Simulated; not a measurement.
# Simulated STM of Rh(110)-(1x2) missing row

Wanted: filled- and empty-state images of Rh(110)-(1x2) missing row.

Calculated with an electronic-structure code; plane-wave DFT, PBE, built-in PAW, in the first sound run; inputs show where later runs differ.

## 1. The structure

The cell holds 9 atoms: 9 Rh. Cell: a = 7.600 Å, b = 2.687 Å, c = 22.374 Å, α = 90.0°, β = 90.0°, γ = 90.0°. Vacuum lies along c.

Structure file:

```cif
data_structure
_symmetry_space_group_name_H-M 'P 1'
_symmetry_Int_Tables_number 1
_cell_length_a 7.6000
_cell_length_b 2.6870
_cell_length_c 22.3740
_cell_angle_alpha 90.000
_cell_angle_beta 90.000
_cell_angle_gamma 90.000
_cell_volume 456.91
loop_
_atom_site_label
_atom_site_type_symbol
_atom_site_fract_x
_atom_site_fract_y
_atom_site_fract_z
_atom_site_occupancy
Rh1 Rh 0.00000 0.00000 0.37991 1
Rh2 Rh 0.50000 0.00000 0.37991 1
Rh3 Rh 0.25000 0.50000 0.43995 1
Rh4 Rh 0.75000 0.50000 0.43995 1
Rh5 Rh 0.00000 0.00000 0.50000 1
Rh6 Rh 0.50000 0.00000 0.50000 1
Rh7 Rh 0.25000 0.50000 0.56005 1
Rh8 Rh 0.75000 0.50000 0.56005 1
Rh9 Rh 0.00000 0.00000 0.62009 1
```

## 2. Relaxation

The structure is relaxed first, because levels and dipoles at a surface follow the positions of the outer atoms.

input.yaml reads:

```yaml
crystal:
  lattice:
    - [7.6, 0.0, 0.0]
    - [0.0, 2.6870057685, 0.0]
    - [0.0, 0.0, 22.374011537]
  atoms:
    - { symbol: Rh, position: [0.0, 0.0, 0.3799050513] }
    - { symbol: Rh, position: [0.5, 0.0, 0.3799050513] }
    - { symbol: Rh, position: [0.25, 0.5, 0.4399525256] }
    - { symbol: Rh, position: [0.75, 0.5, 0.4399525256] }
    - { symbol: Rh, position: [0.0, 0.0, 0.5] }
    - { symbol: Rh, position: [0.5, 0.0, 0.5] }
    - { symbol: Rh, position: [0.25, 0.5, 0.5600474744] }
    - { symbol: Rh, position: [0.75, 0.5, 0.5600474744] }
    - { symbol: Rh, position: [0.0, 0.0, 0.6200949487] }
kpoints:
  mp_grid: { grid: [4, 10, 1] }
hamiltonian:
  xc: pbe
scf:
  occupations: { method: fermi_dirac, width: 0.1 }
  convergence: { dr2_threshold: 1.0e-08 }
efield:
  axis: 3
  dipole_correction: true
  ramp_position: 0.97
  ramp_width: 0.06
relax:
  f_tol: 0.015
  max_steps: 90
  constraints: [{ sites: [0, 1, 2, 3] }]
output:
  write_potential: true
  write_density: true
  volumetric_format: npy
```

Command:

```sh
dft run input.yaml --threads 4 --pin off --max-ram 6144MiB --backend cpu --events-out ev --progress --plain --runs-dir out
```

Numbers of over 12 decimals in the logs are rounded to 6 here.

Log:

```text
Engine: dft, aarch64-unknown-linux-gnu
Pseudopotentials: kind: paw
Pseudopotential: Rh, paw, valence charge 17, recommended cutoff 420 eV (normal), Rh.paw
Functional definition: PBE
  parameter kappa = 0.804
  parameter beta = 0.066725
  exchange = pbe_x(kappa = kappa, mu = beta*pi^2/3)
  correlation = pbe_c(beta = beta)
Crystal: 9 atoms, lattice volume = 456.905 Å³
Basis set: ecut = 420 eV, 9003 PW (Γ), exchange–correlation on 108×36×300 points (8 copies of the dense FFT grid, shifted against one another)
Bands: 92, of which v1, the nominal top of the filled ones, is band 77 counted from 1 (76 counted from 0)
Symmetry: 4 space group operations
Space group: Pmm2 (ITA 25), of the structure as read, at distance tolerance 7.7e-5 Å
k-points: 18 of 40
Non-local potential: Rh, projectors of the file, l = 0: 3, l = 1: 2, l = 2: 2, l = 3: 1
PAW form: soft (Blöchl's): semilocal exchange-correlation on the pseudo side does not see the compensation charge
PAW one-centre angular grid: Rh, 590 points (default); XC on 64 Gauss nodes
Initial density: superposition of atomic densities (neutral atoms: chi_scale 0, normalization atom), corrected by the library's trained network
Initial wavefunctions: pseudopotential atomic-orbital guess
Functional: x = pbe(κ = 0.804, μ = 0.219515), c = pbe(β = 0.066725)
SCF iter   1: F=—  HF=-57619.816594 eV  |F-HF|=—  |Δ(HF+E_count)|=         —  Δρ=8.39e-3  dr2=9.00e-1  ethr=1.77e-3  p=-0.025 e·Å  D=-9.97e-3 V/Å  ΔV_dip=0.22 eV  dr2_dipole=1.19e-1  V_vac-E_F(+/−)=4.62/4.40 eV  ⟨swp⟩=8.2  Hψ=7219  notcnv=0  defer=12
efield: sawtooth ramp at fractional position 0.9700 (set: `efield.ramp_position`, or a place that a band, a saddle search or an elastic batch's reference lends), width 0.0600; the density the first Hamiltonian is built on has a dipole p = -0.025 e·Å; the dipole correction subtracts the counter field D = -9.97e-3 V/Å, which shifts the + side's vacuum level by +0.22 eV against the − side's; the planar-averaged density in the ramp window peaks in size at 2.0e-5 e/Å³
preconditioner: auto → LDOS  [metal: Δε(μ)=0.009 eV  Ē_g=4.885 eV  σ=0.100 eV  W_gap=0.02  n_scr=68 (ndim 8)  ℏωp=15.6 eV  f_vac=0.646  D(μ)=18.47/eV (n_scr^D=146)  β→1.0]
SCF iter   2: F=—  HF=-57619.805481 eV  |F-HF|=—  |Δ(HF+E_count)|=   1.11e-2  Δρ=4.22e-3  dr2=4.09e-2  ethr=5.88e-4  p=-0.019 e·Å  D=-7.72e-3 V/Å  ΔV_dip=0.17 eV  dr2_dipole=2.04e-4  V_vac-E_F(+/−)=4.78/4.61 eV  ⟨swp⟩=2.2  Hψ=2011  notcnv=0  defer=25
SCF iter   3: F=—  HF=-57619.802376 eV  |F-HF|=—  |Δ(HF+E_count)|=   3.10e-3  Δρ=2.20e-3  dr2=2.28e-2  ethr=2.67e-5  p=-0.021 e·Å  D=-8.28e-3 V/Å  ΔV_dip=0.19 eV  dr2_dipole=9.19e-5  V_vac-E_F(+/−)=4.76/4.58 eV  ⟨swp⟩=3.2  Hψ=3956  notcnv=0  defer=25
SCF iter   4: F=—  HF=-57619.799477 eV  |F-HF|=—  |Δ(HF+E_count)|=   2.90e-3  Δρ=7.96e-4  dr2=2.95e-3  ethr=1.49e-5  p=-0.020 e·Å  D=-8.10e-3 V/Å  ΔV_dip=0.18 eV  dr2_dipole=4.94e-6  V_vac-E_F(+/−)=4.77/4.59 eV  ⟨swp⟩=2.5  Hψ=2336  notcnv=0  defer=25
SCF iter   5: F=—  HF=-57619.799341 eV  |F-HF|=—  |Δ(HF+E_count)|=   1.36e-4  Δρ=2.17e-4  dr2=5.64e-4  ethr=1.93e-6  p=-0.020 e·Å  D=-7.95e-3 V/Å  ΔV_dip=0.18 eV  dr2_dipole=6.73e-6  V_vac-E_F(+/−)=4.77/4.59 eV  ⟨swp⟩=1.3  Hψ=1729  notcnv=0  defer=25
SCF iter   6: F=—  HF=-57619.799313 eV  |F-HF|=—  |Δ(HF+E_count)|=   2.75e-5  Δρ=6.29e-5  dr2=3.99e-5  ethr=3.69e-7  p=-0.020 e·Å  D=-7.93e-3 V/Å  ΔV_dip=0.18 eV  dr2_dipole=3.25e-6  V_vac-E_F(+/−)=4.77/4.60 eV  ⟨swp⟩=2.0  Hψ=2390  notcnv=0  defer=25
SCF iter   7: F=—  HF=-57619.798882 eV  |F-HF|=—  |Δ(HF+E_count)|=   4.31e-4  Δρ=2.35e-5  dr2=3.08e-6  ethr=2.61e-8  p=-0.020 e·Å  D=-7.89e-3 V/Å  ΔV_dip=0.18 eV  dr2_dipole=1.28e-7  V_vac-E_F(+/−)=4.77/4.60 eV  ⟨swp⟩=2.1  Hψ=2495  notcnv=0  defer=25
SCF iter   8: F=—  HF=-57619.799325 eV  |F-HF|=—  |Δ(HF+E_count)|=   4.43e-4  Δρ=8.71e-6  dr2=6.01e-7  ethr=2.01e-9  p=-0.020 e·Å  D=-7.88e-3 V/Å  ΔV_dip=0.18 eV  dr2_dipole=7.43e-9  V_vac-E_F(+/−)=4.77/4.60 eV  ⟨swp⟩=2.2  Hψ=2454  notcnv=0  defer=25
SCF iter   9: F=—  HF=-57619.799326 eV  |F-HF|=—  |Δ(HF+E_count)|=   9.23e-7  Δρ=2.83e-6  dr2=7.18e-8  ethr=3.93e-10  p=-0.020 e·Å  D=-7.87e-3 V/Å  ΔV_dip=0.18 eV  dr2_dipole=2.16e-10  V_vac-E_F(+/−)=4.77/4.60 eV  ⟨swp⟩=2.2  Hψ=2385  notcnv=0  defer=25
SCF iter  10: F=-57619.799326 eV  HF=-57619.799326 eV  |F-HF|=7.98e-8  |Δ(HF+E_count)|=   1.75e-7  Δρ=1.07e-6  dr2=7.06e-9  ethr=6.54e-12  p=-0.020 e·Å  D=-7.87e-3 V/Å  ΔV_dip=0.18 eV  dr2_dipole=2.65e-11  V_vac-E_F(+/−)=4.77/4.60 eV  ⟨swp⟩=9.5  Hψ=11631  notcnv=0
SCF 1 converged in 10 iterations: F = -57619.799326 eV  dr2 = 7.06e-9
  greatest PAW one-centre occupation: 1.000 electrons in one spin orbital (limit 2), on the Rh atom at site 5 (counted from 0), in its partial waves of l = 0
relax step   1: F+E_penalty+E_count = -57619.79932615 eV  Δ(F+E_penalty+E_count) = +0.000e0 eV  max|allowed force component| = 9.244e-1 eV/Å  Δτ_max = 0.0000 Å  (10 SCF iters, accepted)
Initial density: handed on by an earlier stage of this run
Initial wavefunctions: those handed on with the density
iter 1 solved again at ethr=2.27e-3 eV; its pass at ethr=3.10e-3 eV (dr2=3.47e0 eV) is discarded
SCF iter   1: F=—  HF=-57619.946685 eV  |F-HF|=—  |Δ(HF+E_count)|=         —  Δρ=1.51e-2  dr2=3.39e0  ethr=2.27e-3  p=-0.020 e·Å  D=-7.87e-3 V/Å  ΔV_dip=0.18 eV  dr2_dipole=5.42e-1  V_vac-E_F(+/−)=4.75/4.58 eV  ⟨swp⟩=1.0  Hψ=6085  notcnv=0  defer=14
efield: sawtooth ramp at fractional position 0.9700 (set: `efield.ramp_position`, or a place that a band, a saddle search or an elastic batch's reference lends), width 0.0600; the density the first Hamiltonian is built on has a dipole p = -0.020 e·Å; the dipole correction subtracts the counter field D = -7.87e-3 V/Å, which shifts the + side's vacuum level by +0.18 eV against the − side's; the planar-averaged density in the ramp window peaks in size at 4.6e-6 e/Å³
preconditioner: auto → LDOS  [metal: Δε(μ)=0.013 eV  Ē_g=5.002 eV  σ=0.100 eV  W_gap=0.03  n_scr=68 (ndim 8)  ℏωp=15.6 eV  f_vac=0.651  D(μ)=18.17/eV (n_scr^D=146)  β→1.0]
SCF iter   2: F=—  HF=-57619.829162 eV  |F-HF|=—  |Δ(HF+E_count)|=   1.18e-1  Δρ=5.36e-3  dr2=8.71e-2  ethr=2.21e-3  p=-0.018 e·Å  D=-7.12e-3 V/Å  ΔV_dip=0.16 eV  dr2_dipole=2.43e-5  V_vac-E_F(+/−)=4.78/4.62 eV  ⟨swp⟩=2.8  Hψ=1986  notcnv=0  defer=15
SCF iter   3: F=—  HF=-57619.860969 eV  |F-HF|=—  |Δ(HF+E_count)|=   3.18e-2  Δρ=3.60e-3  dr2=6.28e-2  ethr=5.69e-5  p=-0.016 e·Å  D=-6.53e-3 V/Å  ΔV_dip=0.15 eV  dr2_dipole=3.86e-4  V_vac-E_F(+/−)=4.74/4.60 eV  ⟨swp⟩=3.0  Hψ=3781  notcnv=0  defer=21
[...]
SCF iter   7: F=—  HF=-57619.868528 eV  |F-HF|=—  |Δ(HF+E_count)|=   4.45e-4  Δρ=1.21e-5  dr2=1.13e-6  ethr=4.70e-9  p=-0.022 e·Å  D=-8.88e-3 V/Å  ΔV_dip=0.20 eV  dr2_dipole=3.86e-8  V_vac-E_F(+/−)=4.79/4.59 eV  ⟨swp⟩=2.0  Hψ=2260  notcnv=0  defer=23
SCF iter   8: F=—  HF=-57619.868529 eV  |F-HF|=—  |Δ(HF+E_count)|=   1.61e-6  Δρ=4.71e-6  dr2=1.93e-7  ethr=7.38e-10  p=-0.022 e·Å  D=-8.87e-3 V/Å  ΔV_dip=0.20 eV  dr2_dipole=6.76e-9  V_vac-E_F(+/−)=4.79/4.59 eV  ⟨swp⟩=1.8  Hψ=1735  notcnv=0  defer=23
SCF iter   9: F=—  HF=-57619.868530 eV  |F-HF|=—  |Δ(HF+E_count)|=   7.28e-7  Δρ=1.48e-6  dr2=1.65e-8  ethr=1.26e-10  p=-0.022 e·Å  D=-8.87e-3 V/Å  ΔV_dip=0.20 eV  dr2_dipole=3.18e-10  V_vac-E_F(+/−)=4.79/4.59 eV  ⟨swp⟩=1.9  Hψ=2177  notcnv=0  defer=23
SCF iter  10: F=-57619.868530 eV  HF=-57619.868530 eV  |F-HF|=1.63e-8  |Δ(HF+E_count)|=   5.69e-8  Δρ=4.52e-7  dr2=1.37e-9  ethr=6.54e-12  p=-0.022 e·Å  D=-8.87e-3 V/Å  ΔV_dip=0.20 eV  dr2_dipole=4.85e-11  V_vac-E_F(+/−)=4.79/4.59 eV  ⟨swp⟩=9.0  Hψ=11080  notcnv=0
SCF 3 converged in 10 iterations: F = -57619.868530 eV  dr2 = 1.37e-9
relax step   3: F+E_penalty+E_count = -57619.86853005 eV  Δ(F+E_penalty+E_count) = -1.569e-2 eV  max|allowed force component| = 7.249e-2 eV/Å  Δτ_max = 0.0575 Å  (10 SCF iters, accepted)
SCF iter   1: F=—  HF=-57619.868785 eV  |F-HF|=—  |Δ(HF+E_count)|=         —  Δρ=3.70e-4  dr2=4.12e-4  ethr=1.94e-5  p=-0.022 e·Å  D=-8.87e-3 V/Å  ΔV_dip=0.20 eV  dr2_dipole=5.68e-5  V_vac-E_F(+/−)=4.79/4.59 eV  ⟨swp⟩=2.0  Hψ=2922  notcnv=0  defer=25
efield: sawtooth ramp at fractional position 0.9700 (set: `efield.ramp_position`, or a place that a band, a saddle search or an elastic batch's reference lends), width 0.0600; the density the first Hamiltonian is built on has a dipole p = -0.022 e·Å; the dipole correction subtracts the counter field D = -8.87e-3 V/Å, which shifts the + side's vacuum level by +0.20 eV against the − side's; the planar-averaged density in the ramp window peaks in size at 4.3e-6 e/Å³
preconditioner: auto → LDOS  [metal: Δε(μ)=0.005 eV  Ē_g=4.953 eV  σ=0.100 eV  W_gap=0.01  n_scr=68 (ndim 8)  ℏωp=15.6 eV  f_vac=0.649  D(μ)=18.36/eV (n_scr^D=146)  β→1.0]
SCF iter   2: F=—  HF=-57619.868749 eV  |F-HF|=—  |Δ(HF+E_count)|=   3.59e-5  Δρ=1.53e-4  dr2=8.80e-5  ethr=2.69e-7  p=-0.023 e·Å  D=-9.27e-3 V/Å  ΔV_dip=0.21 eV  dr2_dipole=1.41e-5  V_vac-E_F(+/−)=4.79/4.59 eV  ⟨swp⟩=2.0  Hψ=2636  notcnv=0  defer=25
SCF iter   3: F=—  HF=-57619.868367 eV  |F-HF|=—  |Δ(HF+E_count)|=   3.82e-4  Δρ=5.48e-5  dr2=2.41e-5  ethr=5.75e-8  p=-0.023 e·Å  D=-9.09e-3 V/Å  ΔV_dip=0.20 eV  dr2_dipole=4.77e-7  V_vac-E_F(+/−)=4.79/4.59 eV  ⟨swp⟩=2.2  Hψ=2587  notcnv=0  defer=25
SCF iter   4: F=—  HF=-57619.868375 eV  |F-HF|=—  |Δ(HF+E_count)|=   7.34e-6  Δρ=1.75e-5  dr2=3.12e-6  ethr=1.58e-8  p=-0.023 e·Å  D=-9.15e-3 V/Å  ΔV_dip=0.20 eV  dr2_dipole=1.48e-7  V_vac-E_F(+/−)=4.79/4.59 eV  ⟨swp⟩=2.0  Hψ=2395  notcnv=0  defer=25
SCF iter   5: F=—  HF=-57619.868801 eV  |F-HF|=—  |Δ(HF+E_count)|=   4.26e-4  Δρ=9.08e-6  dr2=9.66e-7  ethr=2.04e-9  p=-0.023 e·Å  D=-9.15e-3 V/Å  ΔV_dip=0.20 eV  dr2_dipole=2.97e-8  V_vac-E_F(+/−)=4.79/4.59 eV  ⟨swp⟩=3.0  Hψ=2765  notcnv=0  defer=25
SCF iter   6: F=—  HF=-57619.868801 eV  |F-HF|=—  |Δ(HF+E_count)|=   6.84e-7  Δρ=3.01e-6  dr2=6.61e-8  ethr=6.32e-10  p=-0.023 e·Å  D=-9.16e-3 V/Å  ΔV_dip=0.20 eV  dr2_dipole=4.45e-10  V_vac-E_F(+/−)=4.79/4.59 eV  ⟨swp⟩=2.0  Hψ=2201  notcnv=0  defer=25
SCF iter   7: F=-57619.868802 eV  HF=-57619.868802 eV  |F-HF|=3.04e-8  |Δ(HF+E_count)|=   2.08e-7  Δρ=9.61e-7  dr2=5.35e-9  ethr=6.54e-12  p=-0.023 e·Å  D=-9.16e-3 V/Å  ΔV_dip=0.20 eV  dr2_dipole=3.01e-11  V_vac-E_F(+/−)=4.79/4.59 eV  ⟨swp⟩=8.3  Hψ=12484  notcnv=0
SCF 4 converged in 7 iterations: F = -57619.868802 eV  dr2 = 5.35e-9
relax step   4: F+E_penalty+E_count = -57619.86880166 eV  Δ(F+E_penalty+E_count) = -2.716e-4 eV  max|allowed force component| = 8.254e-3 eV/Å  Δτ_max = 0.0059 Å  (7 SCF iters, accepted)
NSCF: frozen V_eff on 18 k-points
the band table was solved once a step of the walk had ended and its energy, with any forces and stress, was formed, with the checks that follow a solve (8360 applications of the Hamiltonian). They found nothing against the state; the energy, forces and stress were not computed again (output.eigenvalues in the input reference)
WARN: The output density's exchange-correlation potential varies sharply where the density is thin. Do not read a vacuum level from v_tot or v_xc, or from such a field of the output density. On a cell that repeats whose density bears no net charge and no dipole along the vacuum's axis use v_es (v_loc + v_h of the components); under efield.dipole_correction with no amplitude use v_es + v_field, which holds any externa [...]
SCF converged after 7 iterations
Free energy (F): -57619.868802 eV
Harris-Foulkes:  -57619.868802 eV  (|F-HF|=3.04e-8)
Internal energy: -57619.268251 eV  (E = F + TS)
E sigma→0 (E₀):  -57619.568526 eV
Entropy (-TS):   -0.600551 eV (-66.728 meV/atom)
Fermi energy:    2.622178 eV
Dipole field:    D = -0.009165 V/Å  (p = -0.023141 e·Å, saw-weighted, corrected)
Work function:   Φ+ = 4.7934 eV   Φ− = 4.5884 eV
Levels:          The Fermi level and band energies are counted from a zero that moves with the ramp; work functions are not
--- Per-component energies (eV) ---
  E_band       = -3724.539230
  E_kinetic    = 5148.614165
  E_local      = -220065.167409  (includes V_loc(G=0)·N_el)
  E_nonlocal   = 3204.564207
  E_hartree    = 106463.491519
  E_xc         = -1986.074300
  E_vxc        = -2491.687741  (∫ρ·V_xc dr)
  E_paw        = -32286.970858  (= ΣΔE_a)
  E_vpaw       = -2447.405936  (= ΣTr[D̂ρ^β])
  E_aug_tail   = 0.007728  (compensation charges beyond the density's cutoff)
  E_efield     = 0.000106  (sawtooth field / dipole correction)
  E_vefield    = -0.442344  (∫n·V_field dr)
  E_ewald      = 81902.266592
  E_smearing   = -0.600551  (= −TS)
  E_closure    = 0.000000  (closes the sum)
  Σ components = -57619.868802   (vs F -57619.868802, Δ=0.00e0)
--- Forces (eV/Å), atoms counted from 1 ---
  atom   1  Rh    -0.00000000     0.00000000     0.59110420
  atom   2  Rh     0.00000000    -0.00000000     0.74596617
  atom   3  Rh     0.03592492    -0.00000000    -0.66992880
  atom   4  Rh    -0.03592492     0.00000000    -0.66992880
  atom   5  Rh     0.00000000    -0.00000000    -0.00273398
  atom   6  Rh    -0.00000000     0.00000000     0.00288008
  atom   7  Rh    -0.00825399     0.00000000     0.00118609
  atom   8  Rh     0.00825399    -0.00000000     0.00118609
  atom   9  Rh    -0.00000000     0.00000000     0.00026814
  max |Σ_I F_I| component: 8.17e-7 eV/Å
--- Band table (eV; the first three rows and the last of 18) ---
  k-point 0: bands = [... 73 lower, 2.1301, 2.4039, 2.4621, 2.6485, 2.6545, 2.7284, 2.8133, 3.0076, ... 11 higher]
  k-point 1: bands = [... 73 lower, 2.1768, 2.1880, 2.3637, 2.3695, 2.4047, 2.6403, 2.7156, 2.8100, ... 11 higher]
  k-point 2: bands = [... 73 lower, 1.9871, 2.1074, 2.1643, 2.2051, 2.3488, 2.5875, 2.6050, 2.7768, ... 11 higher]
  k-point 17: bands = [... 73 lower, 2.6472, 2.7570, 2.8274, 3.2388, 3.3417, 3.3868, 3.4626, 3.5364, ... 11 higher]
--- Relaxed structure (4 steps of the walk, 4 accepted, 0 SCFs on fresh bases) ---
  F+E_penalty+E_count = -57619.86880166 eV   max|allowed force component| = 8.254e-3 eV/Å
  atoms:
    - { symbol: Rh, position: [0.0, 0.0, 0.379905] }
    - { symbol: Rh, position: [0.500000, 0.0, 0.379905] }
    - { symbol: Rh, position: [0.250000, 0.5, 0.439953] }
    - { symbol: Rh, position: [0.750000, 0.5, 0.439953] }
    - { symbol: Rh, position: [0, 0, 0.498084] }
    - { symbol: Rh, position: [0.500000, 0, 0.500564] }
    - { symbol: Rh, position: [0.252380, 0.5, 0.560331] }
    - { symbol: Rh, position: [0.747620, 0.5, 0.560331] }
    - { symbol: Rh, position: [0, 0, 0.614019] }
```

Wall time 97 s (4 threads of Arm Neoverse V1, shared host); peak memory 1.3 GiB.

Relaxation path:

```tsv
step	energy less that of the first step (eV)	largest force component (eV/Å)
1	0.0000	0.9244
2	-0.0535	0.5762
3	-0.0692	0.0725
4	-0.0695	0.0083
```

The run keeps the 4 symmetry operations that it works with, so distortions that break them were not tested.

The atoms that moved most (Å):

```tsv
atom	dx	dy	dz	length
Rh9	0.000	0.000	-0.136	0.136
Rh5	0.000	0.000	-0.043	0.043
Rh8	-0.018	0.000	0.006	0.019
Rh7	0.018	0.000	0.006	0.019
Rh6	0.000	0.000	0.013	0.013
```

This step gave:

| Item | Value |
| --- | --- |
| energy at zero smearing | -57619.5685 eV |
| work function, upper face | 4.793 eV |
| work function, lower face | 4.588 eV |
| dipole along the normal | -0.02314 e·Å |
| step between the vacuum levels | 0.2050 eV |

The relaxation took 4 steps and lowered the energy by 0.069 eV; the largest force on the free atoms ends at 0.0083 eV/Å.

The work function of the upper face is 4.79 eV.

(Continued in part 2 of 3.)

[Logs are printed without paths, hosts, clocks, repeated set-up lines and the standing remarks that a program may print on its own settings, such as how far it seeks lower states.]

[Hosts, paths, dates, database ids (printed as entryN), source tags and the programs' standing remarks are cut or masked in the printed files.]
